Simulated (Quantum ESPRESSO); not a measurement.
# CdF2 (fluorite type): gap and tunnelling decay against the lattice constant, part 3 of 4

Wanted: energy, gap and decay constants of CdF2 (fluorite type) over a range of lattice constants.

Quantum ESPRESSO 7.5; plane-wave DFT, PBE, GBRV ultrasoft pseudopotentials.

So far: Set-up; SCF with pw.x, a = 5.152 Å; Complex band structure, a = 5.152 Å; Ground state, a = 5.317 Å.

## 5. Complex band structure, a = 5.317 Å

Level of this step: complex band structure by pwcond; plane-wave DFT, PBE, GBRV ultrasoft pseudopotentials (Quantum ESPRESSO).

a1.cbs.in reads:

```
&inputcond
  outdir = './out'
  prefixl = 'a1.scf'
  band_file = 'a1.cbs'
  ikind = 0
  ewind = 4.0
  epsproj = 1e-05
  nz1 = 7
  energy0 = 9.99
  denergy = -0.37
/
3
  0.00000000 0.00000000 1.00000000
  0.50000000 0.00000000 1.00000000
  0.50000000 0.50000000 1.00000000
31
```

Command:

```console
$ OMP_NUM_THREADS=1 mpirun -n 4 pwcond.x -in a1.cbs.in > a1.cbs.out
```

Log:

```text
[banner, memory and clock lines left out]
Program PWCOND v.7.5 starts
[citation notice left out]

[...]
./out/a1.scf.save/

[...]
negative rho (up, down):  4.388E-02 0.000E+00
     Reading collected, re-writing distributed wavefunctions

===== INPUT FILE containing the left lead =====

     GEOMETRY:

     lattice parameter (alat)  =       7.1048  a.u.
     the volume                =     507.1852 (a.u.)^3
     the cross section         =      50.4779 (a.u.)^2
     l of the unit cell        =       1.4142 (alat)
[...]
Right moving states:
   k1(2pi/a)   k2(2pi/a)   E-Ef (eV)
  -0.2965125   0.0000000  -0.7400000
  -0.2965125   0.0000000  -0.7400000
 Left moving states:
   k1(2pi/a)   k2(2pi/a)   E-Ef (eV)
   0.2965125   0.0000000  -0.7400000
   0.2965125   0.0000000  -0.7400000

---  E-Ef =   -1.1100000  k =    0.5000000   0.5000000
---  ie =         31  ik =          3
 Nchannels of the left tip =            2
 Right moving states:
   k1(2pi/a)   k2(2pi/a)   E-Ef (eV)
  -0.3861517   0.0000000  -1.1100000
  -0.3861517   0.0000000  -1.1100000
 Left moving states:
   k1(2pi/a)   k2(2pi/a)   E-Ef (eV)
   0.3861517   0.0000000  -1.1100000
   0.3861517   0.0000000  -1.1100000

[...]
```

Wall time 50 s (4 MPI ranks of Intel Xeon 6975P-C (Granite Rapids), shared host); peak memory 0.31 GiB.

This step gave:

| Quantity | Value |
| --- | --- |
| peak of the smallest κ at the zone centre | 0.334 Å⁻¹ |
| peak of the smallest κ at (1/2, 0) | 0.65 Å⁻¹ |

K across = (0, 0) in the cell's reciprocal vectors; values within 0.0025 1/Å of each other count once, columns are sorted by size at each energy, a dash where no further value was kept. The Im kz of the slowest decaying states by energy, zero at the highest filled level of the SCF mesh:

```csv
energy (eV),decay 1 (Å⁻¹),decay 2 (Å⁻¹),decay 3 (Å⁻¹)
-1.11,0.57,0.628,1.16
-0.74,0.197,0.373,0.402
0.00,0.299,0.308,0.445
0.37,0.322,0.534,0.634
1.11,0.334,0.65,0.895
1.48,0.325,0.691,0.973
2.22,0.276,0.754,1.02
2.59,0.229,0.778,1.02
2.96,0.15,0.798,1.02
3.70,0.827,1.02,1.15
4.07,0.838,1.02,1.14
4.81,0.852,1.02,1.14
5.18,0.855,1.02,1.13
5.92,0.856,1.01,1.12
6.29,0.853,1.01,1.12
6.66,0.848,1.01,1.11
7.40,0.833,1.00,1.10
7.77,0.822,0.998,1.09
8.51,0.101,0.773,0.794
8.88,0.164,0.625,0.776
9.62,0.247,0.732,0.966
9.99,0.196,0.705,0.957
```

## 6. SCF with pw.x, a = 5.481 Å

a2.scf.in reads:

```
&control
  prefix = 'a2.scf'
  outdir = './out'
  pseudo_dir = './pseudo'
  calculation = 'scf'
  tprnfor = .true.
/
&system
  ibrav = 0
  nat = 6
  ntyp = 2
  ecutwfc = 40
  ecutrho = 200
  occupations = 'fixed'
  nbnd = 30
/
&electrons
  conv_thr = 1e-09
  mixing_beta = 0.6
  electron_maxstep = 120
/
ATOMIC_SPECIES
  Cd  112.4140  cd_pbe_v1.uspp.F.UPF
  F   18.9984  f_pbe_v1.4.uspp.F.UPF
CELL_PARAMETERS angstrom
  3.87565226768347 0.00000000000000 0.00000000000000
  0.00000000000000 3.87565226768347 0.00000000000000
  0.00000000000000 0.00000000000000 5.48100000000000
ATOMIC_POSITIONS crystal
  Cd  0.000000000000 0.000000000000 0.000000000000
  F   0.500000000000 0.000000000000 0.250000000000
  F   0.000000000000 0.500000000000 0.250000000000
  Cd  0.500000000000 0.500000000000 0.500000000000
  F   0.500000000000 0.000000000000 0.750000000000
  F   0.000000000000 0.500000000000 0.750000000000
K_POINTS automatic
  6 6 6 0 0 0
```

Command:

```console
$ OMP_NUM_THREADS=1 mpirun -n 4 pw.x -nk 4 -in a2.scf.in > a2.scf.out
```

Log:

```text
[banner, memory and clock lines left out]
Program PWSCF v.7.5 starts
[...]
Message from routine setup:
[...]
number of electrons       =        52.00
     number of Kohn-Sham states=           30
     kinetic-energy cutoff     =      40.0000  Ry
     charge density cutoff     =     200.0000  Ry
[...]
number of k points=    40
[...]
Dense  grid:    26523 G-vectors     FFT dimensions: (  36,  36,  48)
[...]
negative rho (up, down):  3.999E-02 0.000E+00
     Starting wfcs are   34 randomized atomic wfcs
[...]
negative rho (up, down):  3.959E-02 0.000E+00
[...]
estimated scf accuracy    <       0.24285737 Ry
[...]
negative rho (up, down):  3.991E-02 0.000E+00
[...]
estimated scf accuracy    <       0.14518220 Ry
[...]
negative rho (up, down):  3.994E-02 0.000E+00
[...]
estimated scf accuracy    <       0.00382724 Ry
[...]
negative rho (up, down):  3.993E-02 0.000E+00
[...]
estimated scf accuracy    <       0.00019890 Ry
[...]
negative rho (up, down):  3.995E-02 0.000E+00
[...]
estimated scf accuracy    <       0.00001578 Ry
[...]
negative rho (up, down):  3.996E-02 0.000E+00
[...]
estimated scf accuracy    <       0.00000047 Ry
[...]
negative rho (up, down):  3.996E-02 0.000E+00
[...]
estimated scf accuracy    <       0.00000004 Ry
[...]
negative rho (up, down):  3.997E-02 0.000E+00
[...]
estimated scf accuracy    <          8.3E-09 Ry
[...]
negative rho (up, down):  3.997E-02 0.000E+00
[...]
highest occupied, lowest unoccupied level (ev):     4.1107    6.9885
!    total energy              =    -424.24224890 Ry
     estimated scf accuracy    <          8.4E-11 Ry
[...]
one-electron contribution =    -128.01503387 Ry
     hartree contribution      =     107.08324928 Ry
     xc contribution           =    -116.41339849 Ry
     ewald contribution        =    -286.89706582 Ry
     convergence has been achieved in   9 iterations
     negative rho (up, down):  3.997E-02 0.000E+00
[...]
Total force =     0.000000     Total SCF correction =     0.000001
[...]
```

Elapsed: 8.9 s, on 4 MPI ranks; peak memory 0.4 GiB.

This step gave:

```
free energy                          : -5772.1098 eV
valence top, on the run's zero       : 4.111 eV
conduction bottom, on the run's zero : 6.989 eV
gap by band count                    : 2.878 eV
```

The run needed 9 iterations to bring the estimated error under 1e-09 Ry.

## 7. Complex bands with pwcond.x, a = 5.481 Å

a2.cbs.in, as its differences from the input of step 5:

```diff
@@ -2,4 +2,4 @@
   outdir = './out'
-  prefixl = 'a1.scf'
-  band_file = 'a1.cbs'
+  prefixl = 'a2.scf'
+  band_file = 'a2.cbs'
   ikind = 0
```

Command:

```console
$ OMP_NUM_THREADS=1 mpirun -n 4 pwcond.x -in a2.cbs.in > a2.cbs.out
```

Log:

```text
[banner, memory and clock lines left out]
Program PWCOND v.7.5 starts
[citation notice left out]

[...]
./out/a2.scf.save/

[...]
negative rho (up, down):  3.997E-02 0.000E+00
     Reading collected, re-writing distributed wavefunctions

===== INPUT FILE containing the left lead =====

     GEOMETRY:

     lattice parameter (alat)  =       7.3239  a.u.
     the volume                =     555.5792 (a.u.)^3
     the cross section         =      53.6398 (a.u.)^2
     l of the unit cell        =       1.4142 (alat)
[...]
Right moving states:
   k1(2pi/a)   k2(2pi/a)   E-Ef (eV)
  -0.3212934   0.0000000  -0.7400000
  -0.3212934   0.0000000  -0.7400000
 Left moving states:
   k1(2pi/a)   k2(2pi/a)   E-Ef (eV)
   0.3212934   0.0000000  -0.7400000
   0.3212934   0.0000000  -0.7400000

---  E-Ef =   -1.1100000  k =    0.5000000   0.5000000
---  ie =         31  ik =          3
 Nchannels of the left tip =            2
 Right moving states:
   k1(2pi/a)   k2(2pi/a)   E-Ef (eV)
  -0.4194082   0.0000000  -1.1100000
  -0.4194082   0.0000000  -1.1100000
 Left moving states:
   k1(2pi/a)   k2(2pi/a)   E-Ef (eV)
   0.4194082   0.0000000  -1.1100000
   0.4194082   0.0000000  -1.1100000

[...]
```

The job ended after 57 s (4 MPI ranks; peak memory 0.32 GiB).

Numbers from this step:

```
peak of the smallest κ at the zone centre : 0.31 Å⁻¹
energy of the peak at the zone centre     : 0.74 eV
peak of the smallest κ at (1/2, 0)        : 0.627 Å⁻¹
```

K across = (0, 0) in the cell's reciprocal vectors; values within 0.0025 1/Å of each other count once, columns are sorted by size at each energy, a dash where no further value was kept. Im kz of the slowest decaying states against energy, zero at the highest filled level of the SCF mesh:

```csv
energy (eV),decay 1 (Å⁻¹),decay 2 (Å⁻¹),decay 3 (Å⁻¹)
-1.11,0.756,0.954,1.20
-0.74,0.12,0.185,0.528
-0.37,0.22,0.409,0.417
0.00,0.27,0.308,0.503
0.37,0.297,0.577,0.65
0.74,0.31,0.635,0.811
1.11,0.31,0.682,0.882
1.48,0.299,0.722,0.903
1.85,0.274,0.754,0.92
2.22,0.233,0.781,0.933
2.59,0.162,0.804,0.945
2.96,0.823,0.954,1.18
3.33,0.838,0.962,1.19
3.70,0.85,0.968,1.19
4.07,0.859,0.973,1.19
4.44,0.866,0.976,1.19
4.81,0.871,0.979,1.19
5.18,0.873,0.981,1.19
5.55,0.873,0.982,1.18
5.92,0.871,0.981,1.18
6.29,0.867,0.98,1.18
6.66,0.861,0.978,1.18
7.03,0.853,0.976,1.17
7.40,0.842,0.972,0.999
7.77,0.107,0.83,0.847
8.14,0.17,0.724,0.815
8.51,0.201,0.603,0.798
8.88,0.208,0.474,0.778
9.25,0.145,0.341,0.754
9.62,0.282,0.727,0.935
9.99,0.262,0.696,0.926
```

K across = (1/2, 0) in the cell's reciprocal vectors; values within 0.0025 1/Å of each other count once, columns are sorted by size at each energy, a dash where no further value was kept. The Im kz of the slowest decaying states by energy, zero at the highest filled level of the SCF mesh:

```csv
energy (eV),decay 1 (Å⁻¹),decay 2 (Å⁻¹),decay 3 (Å⁻¹)
-1.11,0.319,0.322,0.845
-0.74,0.377,0.903,0.927
0.00,0.372,0.691,0.696
0.37,0.461,0.842,0.847
1.11,0.552,0.958,-
1.48,0.58,0.994,1.17
2.22,0.614,1.05,1.25
2.59,0.623,1.07,1.24
2.96,0.627,1.08,1.23
3.70,0.619,1.11,1.19
4.07,0.607,1.12,1.17
4.81,0.56,1.12,1.13
5.18,0.52,1.10,1.14
5.92,0.37,1.07,1.14
6.29,0.18,0.184,1.06
6.66,1.05,1.14,1.25
7.40,0.305,1.06,1.13
7.77,0.317,1.07,1.13
8.51,0.237,1.11,1.12
8.88,0.108,1.10,1.11
9.62,1.05,1.08,1.20
9.99,1.02,1.07,1.23
```

K across = (1/2, 1/2) in the cell's reciprocal vectors; values within 0.0025 1/Å of each other count once, columns are sorted by size at each energy, a dash where no further value was kept. Table of Im kz of the slowest decaying states by energy, zero at the highest filled level of the SCF mesh:

```csv
energy (eV),decay 1 (Å⁻¹),decay 2 (Å⁻¹),decay 3 (Å⁻¹)
-1.11,0.775,1.11,-
-0.74,0.545,0.55,1.15
-0.37,0.223,0.231,1.19
0.00,0.12,1.10,1.34
0.37,0.272,0.662,0.668
0.74,0.354,0.851,0.854
1.11,0.411,0.973,1.02
1.48,0.455,1.01,1.06
1.85,0.489,1.00,1.14
2.22,0.515,0.995,1.19
2.59,0.536,0.987,1.24
2.96,0.552,0.978,1.29
3.33,0.564,0.968,1.32
3.70,0.571,0.957,1.36
4.07,0.576,0.944,1.39
4.81,0.575,0.913,1.44
5.18,0.57,0.893,1.41
5.55,0.561,0.869,1.36
5.92,0.549,0.84,1.32
6.29,0.533,0.802,1.28
6.66,0.514,0.749,1.23
7.03,0.489,0.666,1.18
7.40,0.46,0.484,1.14
7.77,0.424,0.457,1.08
8.14,0.38,0.68,1.03
8.51,0.325,0.782,0.976
8.88,0.25,0.836,0.934
9.25,0.124,0.814,0.946
9.62,0.749,0.986,-
9.99,0.67,1.03,1.20
```

## 8. Ground state, a = 5.646 Å

a3.scf.in, as its differences from the input of step 6:

```diff
@@ -1,3 +1,3 @@
 &control
-  prefix = 'a2.scf'
+  prefix = 'a3.scf'
   outdir = './out'
@@ -25,5 +25,5 @@
 CELL_PARAMETERS angstrom
-  3.87565226768347 0.00000000000000 0.00000000000000
-  0.00000000000000 3.87565226768347 0.00000000000000
-  0.00000000000000 0.00000000000000 5.48100000000000
+  3.99232488657925 0.00000000000000 0.00000000000000
+  0.00000000000000 3.99232488657925 0.00000000000000
+  0.00000000000000 0.00000000000000 5.64600000000000
 ATOMIC_POSITIONS crystal
```

Command:

```console
$ OMP_NUM_THREADS=1 mpirun -n 4 pw.x -nk 4 -in a3.scf.in > a3.scf.out
```

Log:

```text
[banner, memory and clock lines left out]
Program PWSCF v.7.5 starts
[...]
Message from routine setup:
[...]
number of electrons       =        52.00
     number of Kohn-Sham states=           30
     kinetic-energy cutoff     =      40.0000  Ry
     charge density cutoff     =     200.0000  Ry
[...]
number of k points=    40
[...]
Dense  grid:    28833 G-vectors     FFT dimensions: (  36,  36,  50)
[...]
negative rho (up, down):  4.074E-02 0.000E+00
     Starting wfcs are   34 randomized atomic wfcs
[...]
negative rho (up, down):  4.020E-02 0.000E+00
[...]
estimated scf accuracy    <       0.27419552 Ry
[...]
negative rho (up, down):  4.055E-02 0.000E+00
[...]
estimated scf accuracy    <       0.18668795 Ry
[...]
negative rho (up, down):  4.059E-02 0.000E+00
[...]
estimated scf accuracy    <       0.00471951 Ry
[...]
negative rho (up, down):  4.056E-02 0.000E+00
[...]
estimated scf accuracy    <       0.00023913 Ry
[...]
negative rho (up, down):  4.059E-02 0.000E+00
[...]
estimated scf accuracy    <       0.00000488 Ry
[...]
negative rho (up, down):  4.059E-02 0.000E+00
[...]
estimated scf accuracy    <       0.00000519 Ry
[...]
negative rho (up, down):  4.060E-02 0.000E+00
[...]
estimated scf accuracy    <       0.00000005 Ry
[...]
negative rho (up, down):  4.060E-02 0.000E+00
[...]
estimated scf accuracy    <       0.00000002 Ry
[...]
negative rho (up, down):  4.060E-02 0.000E+00
[...]
highest occupied, lowest unoccupied level (ev):     3.0479    5.6186
!    total energy              =    -424.23059625 Ry
     estimated scf accuracy    <          5.8E-10 Ry
[...]
one-electron contribution =    -141.17415334 Ry
     hartree contribution      =     111.66914203 Ry
     xc contribution           =    -116.21286482 Ry
     ewald contribution        =    -278.51272012 Ry
     convergence has been achieved in   9 iterations
     negative rho (up, down):  4.060E-02 0.000E+00
[...]
Total force =     0.000000     Total SCF correction =     0.000002
[...]
```

Wall time 8.6 s (4 MPI ranks); peak memory 0.41 GiB.

This step gave:

```
free energy                          : -5771.9513 eV
valence top, on the run's zero       : 3.048 eV
conduction bottom, on the run's zero : 5.619 eV
gap by band count                    : 2.571 eV
```

## 9. Complex band structure, a = 5.646 Å

a3.cbs.in, as its differences from the input of step 7:

```diff
@@ -2,4 +2,4 @@
   outdir = './out'
-  prefixl = 'a2.scf'
-  band_file = 'a2.cbs'
+  prefixl = 'a3.scf'
+  band_file = 'a3.cbs'
   ikind = 0
```

Command:

```console
$ OMP_NUM_THREADS=1 mpirun -n 4 pwcond.x -in a3.cbs.in > a3.cbs.out
```

Log:

```text
[banner, memory and clock lines left out]
Program PWCOND v.7.5 starts
[citation notice left out]

[...]
./out/a3.scf.save/

[...]
negative rho (up, down):  4.060E-02 0.000E+00
     Reading collected, re-writing distributed wavefunctions

===== INPUT FILE containing the left lead =====

     GEOMETRY:

     lattice parameter (alat)  =       7.5444  a.u.
     the volume                =     607.2803 (a.u.)^3
     the cross section         =      56.9180 (a.u.)^2
     l of the unit cell        =       1.4142 (alat)
[...]
Right moving states:
   k1(2pi/a)   k2(2pi/a)   E-Ef (eV)
  -0.3504744   0.0000000  -0.7400000
  -0.3504744   0.0000000  -0.7400000
 Left moving states:
   k1(2pi/a)   k2(2pi/a)   E-Ef (eV)
   0.3504744   0.0000000  -0.7400000
   0.3504744   0.0000000  -0.7400000

---  E-Ef =   -1.1100000  k =    0.5000000   0.5000000
---  ie =         31  ik =          3
 Nchannels of the left tip =            2
 Right moving states:
   k1(2pi/a)   k2(2pi/a)   E-Ef (eV)
  -0.4601185   0.0000000  -1.1100000
  -0.4601185   0.0000000  -1.1100000
 Left moving states:
   k1(2pi/a)   k2(2pi/a)   E-Ef (eV)
   0.4601185   0.0000000  -1.1100000
   0.4601185   0.0000000  -1.1100000

[...]
```

Wall time 60 s (4 MPI ranks); peak memory 0.33 GiB.

This step gave:

* peak of the smallest κ at the zone centre: 0.289 Å⁻¹
* peak of the smallest κ at (1/2, 0): 0.607 Å⁻¹

K across = (0, 0) in the cell's reciprocal vectors; values within 0.0025 1/Å of each other count once, columns are sorted by size at each energy, a dash where no further value was kept. Im kz of the slowest decaying states against energy, zero at the highest filled level of the SCF mesh:

```csv
energy (eV),decay 1 (Å⁻¹),decay 2 (Å⁻¹),decay 3 (Å⁻¹)
-1.11,0.84,1.04,1.24
-0.74,0.513,0.663,1.24
-0.37,0.18,0.507,1.24
0.00,0.243,0.296,0.51
0.37,0.276,0.614,0.66
0.74,0.289,0.668,0.739
1.11,0.287,0.714,0.791
1.48,0.271,0.751,0.828
1.85,0.237,0.782,0.856
2.22,0.176,0.808,0.878
2.59,0.829,0.896,1.16
2.96,0.847,0.911,1.20
3.33,0.861,0.922,1.22
3.70,0.872,0.932,1.24
4.07,0.88,0.939,1.24
4.81,0.889,0.949,1.24
5.18,0.89,0.952,1.25
5.55,0.888,0.954,1.25
5.92,0.885,0.954,1.24
6.29,0.88,0.954,1.24
6.66,0.872,0.952,1.03
7.03,0.105,0.862,0.908
7.40,0.176,0.802,0.851
7.77,0.21,0.7,0.836
8.14,0.222,0.596,0.819
8.51,0.203,0.488,0.799
8.88,0.05,0.392,0.776
9.25,0.339,0.75,0.915
9.62,0.31,0.718,0.906
9.99,0.286,0.681,0.896
```

[end of part 3 of 4]

[Logs are printed without paths, hosts, clocks, repeated set-up lines and the standing remarks that a program may print on its own settings, such as how far it seeks lower states.]

[Hosts, paths, dates, database ids (printed as entryN), source tags and the programs' standing remarks are cut or masked in the printed files.]

[Maps of the electrostatic potential energy from the unnamed code leave out the sawtooth potential of an applied field or a dipole correction, so their vacuum need not be flat; planar profiles and work functions include it.]
